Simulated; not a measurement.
## Band gap of Ge3F2 (fluorine-terminated (110) film, 3 layers) from density functionals to GW

Wanted: a ladder of band gaps for Ge3F2 (fluorine-terminated (110) film, 3 layers), cheapest first.

Program: an electronic-structure code. Level of theory: density functionals, hybrids and G0W0, plane waves, PAW. Results are calculated unless marked as measured.

This is a report of a sequence of runs, with most program output left out.

In doubt: masses and optical values from hybrid runs of this build are listed as unsure (step 6), which bears on the screening that GW takes from such a start.

**1. Starting point**

The cell holds 10 atoms: 6 Ge and 4 F. Cell: a = 4.001 Å, b = 5.658 Å, c = 36.800 Å, α = 90.0°, β = 90.0°, γ = 90.0°. It derives from Ge. Vacuum lies along c.

The structure was relaxed with PBEsol (ions only). The runs that relaxed it are not among those shown. The Coulomb interaction is cut off across the vacuum.

**2. PBEsol on the 6×4×1 mesh**

Levels along a band path, at the cheap level, show where the edges lie and whether the meshes to come will hold them.

This step: DFT, PBEsol, plane waves, PAW; PAW set soft_1.

File input.yaml:

```yaml
crystal:
  lattice:
    - [4.000810168, 0.0, 0.0]
    - [0.0, 5.658, 0.0]
    - [0.0, 0.0, 36.8]
  atoms:
    - { symbol: Ge, position: [0.0, 0.0031341128, 0.4458517281] }
    - { symbol: Ge, position: [0.0, 0.7493803981, 0.5] }
    - { symbol: Ge, position: [0.5, 0.5006196019, 0.5] }
    - { symbol: Ge, position: [0.5, 0.2468658872, 0.4458517281] }
    - { symbol: Ge, position: [0.0, 0.0031341128, 0.5541482719] }
    - { symbol: Ge, position: [0.5, 0.2468658872, 0.5541482719] }
    - { symbol: F, position: [0.0, 0.8189139309, 0.4079086255] }
    - { symbol: F, position: [0.5, 0.4310860691, 0.4079086255] }
    - { symbol: F, position: [0.0, 0.8189139309, 0.5920913745] }
    - { symbol: F, position: [0.5, 0.4310860691, 0.5920913745] }
  periodic: [true, true, false]
kpoints:
  mp_grid: { grid: [6, 4, 1] }
  band_path:
    path: [[0, 0, 0], [0.5, 0, 0], [0.5, 0.5, 0], [0, 0.5, 0], [0, 0, 0]]
    npoints: 10
hamiltonian:
  xc: pbesol
  pseudopotentials: { kind: paw, paw: { folder: soft_1 }, xc_functional: pbe }
scf:
  occupations: { method: fermi_dirac, width: 0.02 }
  n_extra_bands: 7
output:
  eigenvalues: true
  forces: true
  stress: true
  write_density: true
  write_potential: true
  elf: true
  volumetric_format: npy
```

Command:

```console
$ dft run input.yaml --threads 3 --pin off --max-ram 92160MiB --backend cuda --events-out ev --progress --plain --runs-dir out --devices 1 --max-vram 13GiB
```

Wall time 10 s (1 × NVIDIA H100 80GB HBM3 (shared by 6 runs) with 3 threads of AMD EPYC 7R13 (Zen 3), shared host); peak memory 1.4 GiB; 14 s of CPU time.

This step gave:

```
filled bands                    : 56
gap                             : 0.5809 eV
valence top at                  : Γ
conduction bottom at            : k = (0.000, 0.350, 0.000)
least direct gap                : 0.9390 eV
cell height                     : 36.8 Å
thickness between outer atoms   : 6.778 Å
ionisation potential (top face) : 6.789 eV
electron affinity (top face)    : 6.208 eV
```

The gap is indirect, with the least direct gap 0.36 eV higher.

**3. PBEsol+SOC on the 6×4×1 mesh**

Spin-orbit coupling can split or shift the edges; a non-collinear run measures by how much.

This step: DFT, PBEsol with spin-orbit coupling, plane waves, PAW; PAW set soft_1.

Changes to input.yaml since step 2:

```diff
@@ -20,10 +20,19 @@
   band_path:
-    path: [[0, 0, 0], [0.5, 0, 0], [0.5, 0.5, 0], [0, 0.5, 0], [0, 0, 0]]
-    npoints: 10
+    path:
+      - [0.0, 0.0, 0.0]
+      - [0.5, 0.0, 0.0]
+      - [0.5, 0.5, 0.0]
+      - [0.0, 0.5, 0.0]
+      - [0.0, 0.35, 0.0]
+      - [0.0, 0.1, 0.0]
+    npoints: 1
 hamiltonian:
   xc: pbesol
-  pseudopotentials: { kind: paw, paw: { folder: soft_1 }, xc_functional: pbe }
+  pseudopotentials: { kind: paw_fr, paw: { folder: soft_1 }, xc_functional: pbe }
 scf:
   occupations: { method: fermi_dirac, width: 0.02 }
-  n_extra_bands: 7
+  n_extra_bands: 14
+magnetization:
+  noncollinear: true
+  spin_orbit: true
 output:
```

The job ended after 12 s (1 × NVIDIA H100 80GB HBM3 (shared by 6 runs) with 3 threads; peak memory 2.3 GiB; 23 s of CPU time).

Numbers from this step:

* gap: 0.5818 eV
* valence top at: Γ
* conduction bottom at: k = (0.000, 0.350, 0.000)
* least direct gap: 0.9409 eV
* cell height: 36.8 Å
* thickness between outer atoms: 6.778 Å
* ionisation potential (top face): 6.789 eV
* electron affinity (top face): 6.207 eV

The gap is that of PBEsol.

**4. HSE06 on the 6×4×1 mesh**

The screened hybrid is the usual rung above semilocal functionals: a quarter of exact exchange, cut off beyond a few ångström.

This step: DFT, HSE06, plane waves, PAW; PAW set soft_1.

Changes to input.yaml since step 3:

```diff
@@ -29,17 +29,8 @@
 hamiltonian:
-  xc: pbesol
-  pseudopotentials: { kind: paw_fr, paw: { folder: soft_1 }, xc_functional: pbe }
+  xc: hse06
+  pseudopotentials: { kind: paw, paw: { folder: soft_1 } }
 scf:
-  occupations: { method: fermi_dirac, width: 0.02 }
-  n_extra_bands: 14
-magnetization:
-  noncollinear: true
-  spin_orbit: true
+  occupations: { method: fixed }
+  n_extra_bands: 7
 output:
   eigenvalues: true
-  forces: true
-  stress: true
-  write_density: true
-  write_potential: true
-  elf: true
-  volumetric_format: npy
```

Wall time 87 s (1 × NVIDIA H100 80GB HBM3 (shared by 6 runs) with 3 threads); peak memory 2.7 GiB.

This step gave:

* gap: 1.349 eV
* valence top at: Γ
* conduction bottom at: k = (0.000, 0.350, 0.000)
* least direct gap: 1.866 eV
* ionisation potential (top face): 7.399 eV
* electron affinity (top face): 6.050 eV

The gap stands +0.77 eV against PBEsol.

**5. G0W0@PBEsol, 4×4×1 mesh, 1228 empty bands, screening to 75 eV, PAW set soft_1 files**

Now the one-shot GW correction: screening in the RPA, then the self-energy of the levels asked for. This step takes PAW set soft_1 files.

This step: G0W0 on PBEsol, plane waves, PAW; PAW set soft_1.

Changes to input.yaml since step 4:

```diff
@@ -18,19 +18,14 @@
 kpoints:
-  mp_grid: { grid: [6, 4, 1] }
-  band_path:
-    path:
-      - [0.0, 0.0, 0.0]
-      - [0.5, 0.0, 0.0]
-      - [0.5, 0.5, 0.0]
-      - [0.0, 0.5, 0.0]
-      - [0.0, 0.35, 0.0]
-      - [0.0, 0.1, 0.0]
-    npoints: 1
+  mp_grid: { grid: [4, 4, 1] }
 hamiltonian:
-  xc: hse06
-  pseudopotentials: { kind: paw, paw: { folder: soft_1 } }
+  xc: pbesol
+  pseudopotentials: { kind: paw, paw: { folder: soft_1 }, xc_functional: pbe }
 scf:
   occupations: { method: fixed }
-  n_extra_bands: 7
-output:
-  eigenvalues: true
+  convergence: { dr2_threshold: 1.0e-10 }
+gw:
+  n_empty_bands: 1228
+  ecut_chi: 75.0
+  qp_bands: [v3, c3]
+  qp_kpoints: band_edges
+  screening: { model: contour_deformation }
```

The job ended after 1.8 min (1 × NVIDIA H100 80GB HBM3 (shared by 6 runs) with 3 threads; peak memory 6.9 GiB; 3.2 min of CPU time).

This step gave:

```yaml
bands_summed: 1284
plane_waves_in_the_screening_matrix: 1193
g0w0_gap_on_the_mesh: 1.380 eV
k_of_the_valence_top: 0, 0, 0
k_of_the_conduction_bottom: 0, -0.5, 0
starting_gap_on_the_mesh: 0.6067 eV
least_direct_g0w0_gap_on_the_computed_points: 1.865 eV
```

The gap on the mesh goes from 0.61 eV to 1.38 eV, a correction of +0.77 eV. Between the two edge states, bare exchange in place of the xc potential would open the gap by 5.32 eV, and correlation takes back 4.54 eV. The start differs from the 0.58 eV found before because this mesh misses an edge.

**6. G0W0@HSE06, 4×4×1 mesh, 571 empty bands, screening to 45 eV, PAW set soft_1 files**

The same correction from a different start measures what one shot leaves open. Bands and cutoff are not those of the step before, so part of the change comes from them.

This step: G0W0 on HSE06, plane waves, PAW; PAW set soft_1.

Changes to input.yaml since step 5:

```diff
@@ -20,10 +20,9 @@
 hamiltonian:
-  xc: pbesol
-  pseudopotentials: { kind: paw, paw: { folder: soft_1 }, xc_functional: pbe }
+  xc: hse06
+  pseudopotentials: { kind: paw, paw: { folder: soft_1 } }
 scf:
   occupations: { method: fixed }
-  convergence: { dr2_threshold: 1.0e-10 }
 gw:
-  n_empty_bands: 1228
-  ecut_chi: 75.0
+  n_empty_bands: 571
+  ecut_chi: 45
   qp_bands: [v3, c3]
```

Run time: 6.9 min. Hardware: 1 × NVIDIA H100 80GB HBM3 (shared by 6 runs) with 3 threads; peak memory 4.6 GiB; 8.6 min of CPU time.

This step gave:

| Item | Value |
| --- | --- |
| bands summed | 627 |
| plane waves in the screening matrix | 571 |
| G0W0 gap on the mesh | 1.943 eV |
| k of the valence top | 0, 0, 0 |
| k of the conduction bottom | 0, -0.5, 0 |
| starting gap on the mesh | 1.389 eV |
| least direct G0W0 gap on the computed points | 2.553 eV |

Against the run with 4×4×1 mesh, 1228 empty bands, screening to 75 eV, PAW set soft_1 files on PBEsol, the gap moves by +0.56 eV, while the start moved by +0.78 eV.

**7. The ladder**

Times are wall times on 1 × NVIDIA H100 80GB HBM3 (shared by 6 runs) with 3 threads of AMD EPYC 7R13 (Zen 3), shared host, good to a factor of about two. G0W0 rows are gaps on the mesh, lowered by the amount that the mesh misses the start's edges, a rough step that assumes the same correction there, and left as they are where G0W0 moved an edge. Each GW time includes its own self-consistent start, and the row with a band path holds that path's cost.

| level | mesh | empty bands, cutoff | gap (eV) | least direct gap (eV) | time |
| --- | --- | --- | --- | --- | --- |
| PBEsol | 6×4×1 | - | 0.58 | 0.94 | 10 s |
| PBEsol+SOC | 6×4×1 | - | 0.58 | 0.94 | 12 s |
| HSE06 | 6×4×1 | - | 1.35 | 1.87 | 87 s |
| G0W0@PBEsol | 4×4×1 | 1228, 75 eV | 1.35 | - | 1.8 min |
| G0W0@HSE06 | 4×4×1 | 571, 45 eV | 1.90 | - | 6.9 min |

**8. Outcome**

| Property | Result |
| --- | --- |
| PBEsol | 0.58 eV |
| PBEsol+SOC | 0.58 eV |
| HSE06 | 1.35 eV |
| G0W0@PBEsol | 1.35 eV (1284 bands) |
| G0W0@HSE06 | 1.90 eV (627 bands) |
| how G0W0 is read | gap on the mesh, lowered by the amount that the mesh misses the start's edges, a rough step that assumes the same correction there |
| known limits | not at the basis limit; coarse mesh for a sheet; no spin-orbit coupling |

The lowest rung within 0.25 eV of G0W0@PBEsol is HSE06 (1.35 eV), though that yardstick moves with the start of G0W0. Of the functionals, HSE06 lies nearest G0W0@PBEsol (−0.01 eV). The G0W0 values span 0.55 eV over their starting points, which themselves span 0.77 eV; the highest and lowest are at different counts of bands, so the spread is not like for like. Spin-orbit coupling changes the PBEsol gap by +0.001 eV; only rows marked SOC hold it. The G0W0 rows differ in bands and cutoff, so their differences hold a basis part of either sign. Bands and cutoff are finite, so the gap is not at the basis limit. The miss can reach some tenths of an eV and take either sign; the mesh is an error of its own. In a film the band edges may be surface states, so its gap need not approach the bulk's. At these cutoffs the gaps of films stand short of the band limit, often by tenths of an eV, while the trend with thickness is less touched. The mesh in the plane is coarse for a sheet; gap and any exciton binding can still move on denser ones.

[Paths, hosts, dates, memory and timing lines, banners, echoed tables and standing remarks are left out of the program output.]

[Logs are printed without paths, hosts, clocks, repeated set-up lines and the standing remarks that a program may print on its own settings, such as how far it seeks lower states.]

[Runs of the session that timed out or met a known fault of the program may be left out.]

[Cells called generated may have been cut or substituted from an entry of the Crystallography Open Database or the Materials Project.]

[Hosts, paths, dates, database ids (printed as entryN), source tags and the programs' standing remarks are cut or masked in the printed files.]
